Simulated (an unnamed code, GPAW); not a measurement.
# MgHg2As2 (model structure): optical spectrum from first principles

Aim: the dielectric function of MgHg2As2 (model structure), and the optical constants that follow from it. The cell was made here by substitution or stacking, whether or not such a phase is known. It was built so: All Ca replaced by Mg and Zn replaced by Hg in the P-3m1 structure of CaZn2As2. The cell is first relaxed with the unnamed code.

Program: GPAW 26.7.0. Level of theory: DFT, revPBE, plane-wave PAW (GPAW data sets), scalar-relativistic, RPA, optical limit. Results are calculated unless marked as measured.

## Step 1: The structure

Symmetry: P-3m1, No. 164, trigonal system. Conventional cell: a = 4.077 Å, b = 4.077 Å, c = 6.866 Å, α = 90.00°, β = 90.00°, γ = 120.00°. Nearest to Hg lie 4 As at 2.47 to 2.55 Å. As has 4 Hg at 2.47 to 2.55 Å and 3 Mg at 2.95 Å nearest. Nearest to Mg lie 6 As at 2.95 Å. All Ca replaced by Mg and Zn replaced by Hg in the P-3m1 structure of CaZn2As2. Farther neighbours are not listed.

## Step 2: Relaxation

Spectra hang on bond lengths, so the cell is first brought to its minimum.

This step: DFT, revPBE, plane-wave PAW, default files, scalar-relativistic, relaxation (unnamed code).

input.yaml

```yaml
crystal:
  lattice:
    - [4.0766094206, 0.0, 0.0]
    - [-2.0383047103, 3.5304473195, 0.0]
    - [0.0, 0.0, 6.86617781]
  atoms:
    - { symbol: Hg, position: [0.6666666667, 0.3333333333, 0.3697] }
    - { symbol: Hg, position: [0.3333333333, 0.6666666667, 0.6303] }
    - { symbol: As, position: [0.6666666667, 0.3333333333, 0.7417] }
    - { symbol: As, position: [0.3333333333, 0.6666666667, 0.2583] }
    - { symbol: Mg, position: [0.0, 0.0, 0.0] }
kpoints:
  mp_grid: { grid: [6, 6, 4] }
scf:
  occupations: { method: fermi_dirac, width: 0.05 }
hamiltonian:
  xc: revpbe
output:
  forces: true
  stress: true
relax:
  f_tol: 0.02
  max_steps: 50
  cell: {}
```

On the command line:

```sh
$ dft run input.yaml --threads 1 --pin off --max-ram 4096MiB --backend cpu --events-out ev --progress --plain --runs-dir out
```

Numbers of over 12 decimals in the logs are rounded to 6 here.

The log of the run:

```text
Engine: dft, x86_64-unknown-linux-gnu
Pseudopotentials: kind: paw
Pseudopotential: Hg, paw, valence charge 20, recommended cutoff 420 eV (normal), Hg.paw
Pseudopotential: As, paw, valence charge 15, recommended cutoff 420 eV (normal), As.paw
Pseudopotential: Mg, paw, valence charge 10, recommended cutoff 420 eV (normal), Mg.paw
Functional definition: revPBE
  parameter kappa = 1.245
  parameter beta = 0.066725
  exchange = pbe_x(kappa = kappa, mu = beta*pi^2/3)
  correlation = pbe_c(beta = beta)
Crystal: 5 atoms, lattice volume = 98.820 Å³
Basis set: ecut = 420 eV, 1943 PW (Γ), exchange–correlation on 60×60×96 points (8 copies of the dense FFT grid, shifted against one another)
Bands: 48, of which v1, the nominal top of the filled ones, is band 40 counted from 1 (39 counted from 0)
Symmetry: 12 space group operations
Space group: P-3m1 (ITA 164), of the structure as read, at distance tolerance 4.6e-5 Å
k-points: 24 of 144
Non-local potential: Hg, projectors of the file, l = 0: 3, l = 1: 2, l = 2: 2, l = 3: 1
Non-local potential: As, projectors of the file, l = 0: 2, l = 1: 2, l = 2: 3, l = 3: 1
Non-local potential: Mg, projectors of the file, l = 0: 3, l = 1: 2, l = 2: 1
PAW form: soft (Blöchl's): semilocal exchange-correlation on the pseudo side does not see the compensation charge
PAW frozen core: Hg, regenerated for the run's functional, and the local potential with it (the file was generated under x = pbe(κ = 0.804, μ = 0.219515), c = pbe(β = 0.066725))
PAW frozen core: As, regenerated for the run's functional, and the local potential with it (the file was generated under x = pbe(κ = 0.804, μ = 0.219515), c = pbe(β = 0.066725))
PAW frozen core: Mg, regenerated for the run's functional, and the local potential with it (the file was generated under x = pbe(κ = 0.804, μ = 0.219515), c = pbe(β = 0.066725))
PAW one-centre angular grid: Hg, 590 points (default); XC on 64 Gauss nodes
PAW one-centre angular grid: As, 590 points (default); XC on 64 Gauss nodes
PAW one-centre angular grid: Mg, 110 points (default); XC on 64 Gauss nodes
Initial density: superposition of atomic densities (neutral atoms: chi_scale 0, normalization atom), corrected by the library's trained network
Initial wavefunctions: pseudopotential atomic-orbital guess
Functional: x = revpbe(κ = 1.245, μ = 0.219515), c = pbe(β = 0.066725)
SCF iter   1: F=—  HF=-39291.472929 eV  |F-HF|=—  |Δ(HF+E_count)|=         —  Δρ=3.14e-3  dr2=1.12e-2  ethr=1.77e-3  ⟨swp⟩=6.2  Hψ=4061  notcnv=0  defer=1
preconditioner: auto → LDOS  [metal: Δε(μ)=0.090 eV  Ē_g=11.353 eV  σ=0.050 eV  W_gap=0.40  n_scr=34 (ndim 8)  ℏωp=22.4 eV  f_vac=0.018  D(μ)=1.45/eV (n_scr^D=2)  β→1.0]
SCF iter   2: F=—  HF=-39291.477774 eV  |F-HF|=—  |Δ(HF+E_count)|=   4.84e-3  Δρ=2.96e-3  dr2=1.54e-2  ethr=1.40e-5  ⟨swp⟩=2.0  Hψ=2378  notcnv=0  defer=46
SCF iter   3: F=—  HF=-39291.473393 eV  |F-HF|=—  |Δ(HF+E_count)|=   4.38e-3  Δρ=5.79e-4  dr2=9.83e-4  ethr=1.40e-5  ⟨swp⟩=2.0  Hψ=2068  notcnv=0  defer=46
SCF iter   4: F=—  HF=-39291.473175 eV  |F-HF|=—  |Δ(HF+E_count)|=   2.18e-4  Δρ=2.27e-4  dr2=7.47e-5  ethr=1.23e-6  ⟨swp⟩=2.0  Hψ=1535  notcnv=0  defer=46
SCF iter   5: F=—  HF=-39291.473138 eV  |F-HF|=—  |Δ(HF+E_count)|=   3.70e-5  Δρ=3.22e-5  dr2=1.05e-6  ethr=9.34e-8  ⟨swp⟩=2.0  Hψ=1775  notcnv=0  defer=46
SCF iter   6: F=-39291.473139 eV  HF=-39291.473139 eV  |F-HF|=1.93e-8  |Δ(HF+E_count)|=   5.84e-7  Δρ=9.84e-6  dr2=8.84e-8  ethr=1.25e-10  ⟨swp⟩=3.2  Hψ=5011  notcnv=0
SCF 1 converged in 6 iterations: F = -39291.473139 eV  dr2 = 8.84e-8
  greatest PAW one-centre occupation: 1.000 electrons in one spin orbital (limit 2), on the Hg atom at site 1 (counted from 0), in its partial waves of l = 0
relax step   1: F+E_penalty+E_count = -39291.47313895 eV  Δ(F+E_penalty+E_count) = +0.000e0 eV  max|allowed force component| = 4.290e0 eV/Å  Δτ_max = 0.0000 Å  P = +27.621 GPa  Ω = 98.820 Å³  (6 SCF iters, dr2 threshold 1.00e-7 eV, accepted)
Crystal: 5 atoms, lattice volume = 112.208 Å³
Basis set: ecut = 420 eV, 2189 PW (Γ), exchange–correlation on 60×60×96 points (8 copies of the dense FFT grid, shifted against one another)
Initial density: handed on by an earlier stage of this run
Initial wavefunctions: those handed on with the density
iter 1 solved again at ethr=7.76e-4 eV; its pass at ethr=3.10e-3 eV (dr2=6.21e-1 eV) is discarded
SCF iter   1: F=—  HF=-39293.910296 eV  |F-HF|=—  |Δ(HF+E_count)|=         —  Δρ=1.36e-2  dr2=6.27e-1  ethr=7.76e-4  ⟨swp⟩=1.6  Hψ=6283  notcnv=0
preconditioner: auto → LDOS  [metal: Δε(μ)=0.041 eV  Ē_g=10.563 eV  σ=0.050 eV  W_gap=0.20  n_scr=34 (ndim 8)  ℏωp=21.0 eV  f_vac=0.039  D(μ)=1.56/eV (n_scr^D=2)  β→1.0]
SCF iter   2: F=—  HF=-39293.900504 eV  |F-HF|=—  |Δ(HF+E_count)|=   9.79e-3  Δρ=1.07e-2  dr2=5.69e-1  ethr=7.76e-4  ⟨swp⟩=4.7  Hψ=2479  notcnv=0  defer=1
SCF iter   3: F=—  HF=-39293.783009 eV  |F-HF|=—  |Δ(HF+E_count)|=   1.17e-1  Δρ=1.74e-3  dr2=5.14e-3  ethr=7.12e-4  ⟨swp⟩=3.0  Hψ=1964  notcnv=0  defer=49
SCF iter   4: F=—  HF=-39293.782349 eV  |F-HF|=—  |Δ(HF+E_count)|=   6.59e-4  Δρ=5.05e-4  dr2=2.93e-4  ethr=6.43e-6  ⟨swp⟩=2.2  Hψ=2003  notcnv=0  defer=50
SCF iter   5: F=—  HF=-39293.782351 eV  |F-HF|=—  |Δ(HF+E_count)|=   1.59e-6  Δρ=1.32e-4  dr2=2.64e-5  ethr=3.66e-7  ⟨swp⟩=2.0  Hψ=1853  notcnv=0  defer=50
SCF iter   6: F=—  HF=-39293.782358 eV  |F-HF|=—  |Δ(HF+E_count)|=   7.64e-6  Δρ=3.59e-5  dr2=1.62e-6  ethr=3.29e-8  ⟨swp⟩=2.0  Hψ=1816  notcnv=0  defer=50
SCF iter   7: F=-39293.782360 eV  HF=-39293.782360 eV  |F-HF|=5.42e-8  |Δ(HF+E_count)|=   1.59e-6  Δρ=8.12e-6  dr2=4.61e-8  ethr=6.25e-10  ⟨swp⟩=5.0  Hψ=4365  notcnv=0
SCF 2 converged in 7 iterations: F = -39293.782360 eV  dr2 = 4.61e-8
relax step   2: F+E_penalty+E_count = -39293.78235997 eV  Δ(F+E_penalty+E_count) = -2.309e0 eV  max|allowed force component| = 1.151e0 eV/Å  Δτ_max = 0.1858 Å  P = +7.041 GPa  Ω = 112.208 Å³  energy of the carried Pulay correction = -3.316e-3 eV  (7 SCF iters, dr2 threshold 5.00e-7 eV, accepted)
Crystal: 5 atoms, lattice volume = 117.509 Å³
Basis set: ecut = 420 eV, 2263 PW (Γ), exchange–correlation on 60×60×96 points (8 copies of the dense FFT grid, shifted against one another)
iter 1 solved again at ethr=6.92e-5 eV; its pass at ethr=3.10e-3 eV (dr2=5.54e-2 eV) is discarded
SCF iter   1: F=—  HF=-39294.095602 eV  |F-HF|=—  |Δ(HF+E_count)|=         —  Δρ=5.30e-3  dr2=5.82e-2  ethr=6.92e-5  ⟨swp⟩=2.1  Hψ=6360  notcnv=0
preconditioner: auto → LDOS  [metal: Δε(μ)=0.046 eV  Ē_g=10.079 eV  σ=0.050 eV  W_gap=0.23  n_scr=34 (ndim 8)  ℏωp=20.6 eV  f_vac=0.039  D(μ)=1.60/eV (n_scr^D=2)  β→1.0]
SCF iter   2: F=—  HF=-39294.090369 eV  |F-HF|=—  |Δ(HF+E_count)|=   5.23e-3  Δρ=2.81e-3  dr2=3.35e-2  ethr=6.92e-5  ⟨swp⟩=3.2  Hψ=2203  notcnv=0
SCF iter   3: F=—  HF=-39294.083955 eV  |F-HF|=—  |Δ(HF+E_count)|=   6.41e-3  Δρ=7.05e-4  dr2=1.75e-3  ethr=4.18e-5  ⟨swp⟩=2.9  Hψ=1854  notcnv=0  defer=48
SCF iter   4: F=—  HF=-39294.083658 eV  |F-HF|=—  |Δ(HF+E_count)|=   2.97e-4  Δρ=2.21e-4  dr2=7.03e-5  ethr=2.18e-6  ⟨swp⟩=2.0  Hψ=1491  notcnv=0  defer=48
SCF iter   5: F=—  HF=-39294.083697 eV  |F-HF|=—  |Δ(HF+E_count)|=   3.94e-5  Δρ=4.60e-5  dr2=2.61e-6  ethr=8.78e-8  ⟨swp⟩=2.0  Hψ=1881  notcnv=0  defer=48
SCF iter   6: F=-39294.083698 eV  HF=-39294.083698 eV  |F-HF|=8.41e-8  |Δ(HF+E_count)|=   1.27e-6  Δρ=1.48e-5  dr2=1.77e-7  ethr=6.25e-10  ⟨swp⟩=5.0  Hψ=4897  notcnv=0
SCF 3 converged in 6 iterations: F = -39294.083698 eV  dr2 = 1.77e-7
relax step   3: F+E_penalty+E_count = -39294.08369838 eV  Δ(F+E_penalty+E_count) = -3.013e-1 eV  max|allowed force component| = 4.748e-1 eV/Å  Δτ_max = 0.0907 Å  P = +2.412 GPa  Ω = 117.509 Å³  energy of the carried Pulay correction = -4.516e-3 eV  (6 SCF iters, dr2 threshold 5.00e-7 eV, accepted)
[... from here on, the SCF cycles and remarks between the steps are left out ...]
relax step   4: F+E_penalty+E_count = -39294.14511838 eV  Δ(F+E_penalty+E_count) = -6.142e-2 eV  max|allowed force component| = 1.636e-1 eV/Å  Δτ_max = 0.0397 Å  P = -0.286 GPa  Ω = 122.697 Å³  energy of the carried Pulay correction = -5.636e-3 eV  (6 SCF iters, dr2 threshold 5.00e-7 eV, accepted)
relax step   5: F+E_penalty+E_count = -39294.15823982 eV  Δ(F+E_penalty+E_count) = -1.312e-2 eV  max|allowed force component| = 9.374e-2 eV/Å  Δτ_max = 0.0593 Å  P = +0.285 GPa  Ω = 120.304 Å³  energy of the carried Pulay correction = -5.126e-3 eV  (6 SCF iters, dr2 threshold 5.00e-7 eV, accepted)
relax step   6: F+E_penalty+E_count = -39294.16028554 eV  Δ(F+E_penalty+E_count) = -2.046e-3 eV  max|allowed force component| = 6.093e-2 eV/Å  Δτ_max = 0.0107 Å  P = +0.081 GPa  Ω = 120.702 Å³  energy of the carried Pulay correction = -5.212e-3 eV  (4 SCF iters, dr2 threshold 5.00e-7 eV, accepted)
relax step   7: F+E_penalty+E_count = -39294.16201593 eV  Δ(F+E_penalty+E_count) = -1.730e-3 eV  max|allowed force component| = 6.949e-3 eV/Å  Δτ_max = 0.0196 Å  P = -0.061 GPa  Ω = 120.792 Å³  energy of the carried Pulay correction = -5.231e-3 eV  (5 SCF iters, dr2 threshold 2.32e-7 eV, accepted)
relax step   8: F+E_penalty+E_count = -39294.16217314 eV  Δ(F+E_penalty+E_count) = -1.572e-4 eV  max|allowed force component| = 1.107e-3 eV/Å  Δτ_max = 0.0024 Å  P = +0.001 GPa  Ω = 120.599 Å³  energy of the carried Pulay correction = -5.190e-3 eV  (5 SCF iters, dr2 threshold 4.21e-8 eV, accepted)
relax step   9: F+E_penalty+E_count = -39294.16900837 eV  Δ(F+E_penalty+E_count) = -6.835e-3 eV  max|allowed force component| = 1.652e-3 eV/Å  Δτ_max = 0.0000 Å  P = +0.084 GPa  Ω = 120.599 Å³  stress off target by 1.09e-1 GPa  SCF on the basis re-selected at this cell (its energy is not comparable with the rows above)  (8 SCF iters)
relax step  10: F+E_penalty+E_count = -39294.16905433 eV  Δ(F+E_penalty+E_count) = -4.595e-5 eV  max|allowed force component| = 6.027e-4 eV/Å  Δτ_max = 0.0005 Å  P = +0.019 GPa  Ω = 120.758 Å³  energy of the carried Pulay correction = -2.982e-5 eV  (5 SCF iters, dr2 threshold 2.98e-8 eV, accepted)
iter 1 solved again at ethr=4.19e-8 eV; its pass at ethr=3.10e-3 eV (dr2=3.35e-5 eV) is discarded
SCF iter   1: F=—  HF=-39294.169038 eV  |F-HF|=—  |Δ(HF+E_count)|=         —  Δρ=2.28e-5  dr2=1.63e-8  ethr=4.19e-8  ⟨swp⟩=3.8  Hψ=7140  notcnv=0
preconditioner: auto → LDOS  [metal: Δε(μ)=0.091 eV  Ē_g=9.784 eV  σ=0.050 eV  W_gap=0.41  n_scr=34 (ndim 8)  ℏωp=20.3 eV  f_vac=0.044  D(μ)=1.45/eV (n_scr^D=2)  β→1.0]
SCF iter   2: F=—  HF=-39294.169086 eV  |F-HF|=—  |Δ(HF+E_count)|=   4.80e-5  Δρ=1.65e-6  dr2=3.54e-9  ethr=2.04e-11  ⟨swp⟩=3.1  Hψ=2597  notcnv=0
SCF iter   3: F=—  HF=-39294.169086 eV  |F-HF|=—  |Δ(HF+E_count)|=   3.36e-9  Δρ=9.88e-7  dr2=1.55e-9  ethr=4.43e-12  ⟨swp⟩=2.0  Hψ=2116  notcnv=0
SCF iter   4: F=—  HF=-39294.169086 eV  |F-HF|=—  |Δ(HF+E_count)|=   2.34e-9  Δρ=3.30e-7  dr2=9.68e-11  ethr=1.94e-12  ⟨swp⟩=2.0  Hψ=1536  notcnv=0
SCF iter   5: F=-39294.169086 eV  HF=-39294.169086 eV  |F-HF|=7.28e-12  |Δ(HF+E_count)|=  1.31e-10  Δρ=5.53e-8  dr2=7.99e-12  ethr=1.00e-12  ⟨swp⟩=4.0  Hψ=3831  notcnv=0
SCF 11 converged in 5 iterations: F = -39294.169086 eV  dr2 = 7.99e-12
relax step  11: F+E_penalty+E_count = -39294.16908554 eV  Δ(F+E_penalty+E_count) = -3.121e-5 eV  max|allowed force component| = 6.077e-4 eV/Å  Δτ_max = 0.0000 Å  P = +0.018 GPa  Ω = 120.758 Å³  stress off target by 2.61e-2 GPa  SCF on the basis re-selected at this cell (its energy is not comparable with the rows above)  (5 SCF iters)
basis re-selected at this cell: Δ(F+E_penalty+E_count) = -3.121e-5 eV, ΔP = -0.000 GPa vs the last step (what re-selecting the basis moved, of the pressure what is left beyond the Pulay correction that the steps carried, after the strain that the cell walked since its last selection, with what the two solves' SCF thresholds leave and, on support functions, any second-order correction that the steps lacked; it is no m [...]
SCF converged after 5 iterations
Free energy (F): -39294.169086 eV
Harris-Foulkes:  -39294.169086 eV  (|F-HF|=7.28e-12)
Internal energy: -39294.157087 eV  (E = F + TS)
E sigma→0 (E₀):  -39294.163086 eV
Entropy (-TS):   -0.011998 eV (-2.400 meV/atom)
Fermi energy:    10.168728 eV
--- Per-component energies (eV) ---
  E_band       = -1729.540220
  E_kinetic    = 1485.274672
  E_local      = -11024.940756  (includes V_loc(G=0)·N_el)
  E_nonlocal   = -1104.453186
  E_hartree    = 5037.199266
  E_xc         = -627.417394
  E_vxc        = -718.287339  (∫ρ·V_xc dr)
  E_paw        = -23881.148155  (= ΣΔE_a)
  E_vpaw       = -441.534090  (= ΣTr[D̂ρ^β])
  E_aug_tail   = 0.001899  (compensation charges beyond the density's cutoff)
  E_ewald      = -9178.234804
  E_core_change = -0.438629  (= ΣΔE_core)
  E_smearing   = -0.011998  (= −TS)
  E_closure    = -0.000000  (closes the sum)
  Σ components = -39294.169086   (vs F -39294.169086, Δ=0.00e0)
--- Forces (eV/Å), atoms counted from 1 ---
  atom   1  Hg    -0.00000000    -0.00000000    -0.00060774
  atom   2  Hg     0.00000000     0.00000000     0.00060774
  atom   3  As    -0.00000000    -0.00000000    -0.00003765
  atom   4  As     0.00000000     0.00000000     0.00003765
  atom   5  Mg    -0.00000000     0.00000000     0.00000000
  max |Σ_I F_I| component: 2.31e-18 eV/Å
--- Stress (GPa, compression-positive) ---
        0.026138      -0.000000       0.000000
       -0.000000       0.026138      -0.000000
        0.000000      -0.000000       0.002930
  P = ⅓ Tr σ = 0.0184 GPa (0.184 kbar)
--- Relaxed structure (9 steps of the walk, 9 accepted, 2 SCFs on fresh bases) ---
  F+E_penalty+E_count = -39294.16908554 eV   max|allowed force component| = 6.077e-4 eV/Å   (the final SCF, on the basis selected at the relaxed cell)
  cell:  # Å, volume = 120.7583 Å³
    - [4.412577, 0, 6.554541662466469e-17]
    - [-2.206288, 3.821404, -1.638635415616618e-17]
    - [1.103972538807035e-16, 3.186894212290979e-17, 7.161462]
  atoms:
    - { symbol: Hg, position: [0.666667, 0.333333, 0.365498] }
    - { symbol: Hg, position: [0.333333, 0.666667, 0.634502] }
    - { symbol: As, position: [0.666667, 0.333333, 0.796293] }
    - { symbol: As, position: [0.333333, 0.666667, 0.203707] }
    - { symbol: Mg, position: [0, 0, 6.568838096460102e-19] }
```

Elapsed: 31 s, on 1 thread of Intel Xeon 6975P-C (Granite Rapids), shared host; peak memory 0.51 GiB.

Relaxation path:

```tsv
step	energy less that of the first step (eV)	largest force component (eV/Å)	pressure (GPa)	volume (Å³)
1	0.0000	4.2898	27.62	98.82
2	-2.3092	1.1514	7.04	112.21
3	-2.6106	0.4748	2.41	117.51
4	-2.6720	0.1636	-0.29	122.70
5	-2.6851	0.0937	0.29	120.30
6	-2.6871	0.0609	0.08	120.70
7	-2.6889	0.0069	-0.06	120.79
8	-2.6890	0.0011	0.00	120.60
9*	-2.6959	0.0017	0.08	120.60
10	-2.6959	0.0006	0.02	120.76
11*	-2.6959	0.0006	0.02	120.76
```

Relaxation steps marked * repeat the geometry before them on a plane-wave basis chosen anew for their cell, so energy and pressure can jump there.

Forces are held to the 12 operations that the run works with; a distortion that breaks them can't arise in this run.

```tsv
conventional cell, symmetrised	before	after	change
a (Å)	4.077	4.413	+8.2 %
b (Å)	4.077	4.413	+8.2 %
c (Å)	6.866	7.161	+4.3 %
volume (Å³/atom)	19.76	24.15	+22.2 %
```

The atoms that moved most (Å, as changes of fractional coordinates times the final cell):

```tsv
atom	dx	dy	dz	length
As4	0.000	0.000	-0.391	0.391
As3	0.000	0.000	0.391	0.391
Hg2	0.000	0.000	0.030	0.030
Hg1	0.000	0.000	-0.030	0.030
```

The relaxed structure:

```
Hg As Mg
1.0
     4.41258    0.00000    0.00000
    -2.20629    3.82140    0.00000
     0.00000    0.00000    7.16146
Hg As Mg
2 2 1
Cartesian
  2.2063 1.2738 2.6175
  0.0000 2.5476 4.5440
  2.2063 1.2738 5.7026
  0.0000 2.5476 1.4588
  0.0000 0.0000 0.0000
```

The relaxation ends with a largest force component of 6.1e-4 eV/Å and a pressure of 0.02 GPa.

(Continued in part 2 of 3.)

[Machine, clock and banner lines and Python warnings are left out of the logs.]

[Logs are printed without paths, hosts, clocks, repeated set-up lines and the standing remarks that a program may print on its own settings, such as how far it seeks lower states.]

[Hosts, paths, dates, database ids (printed as entryN), source tags and the programs' standing remarks are cut or masked in the printed files.]
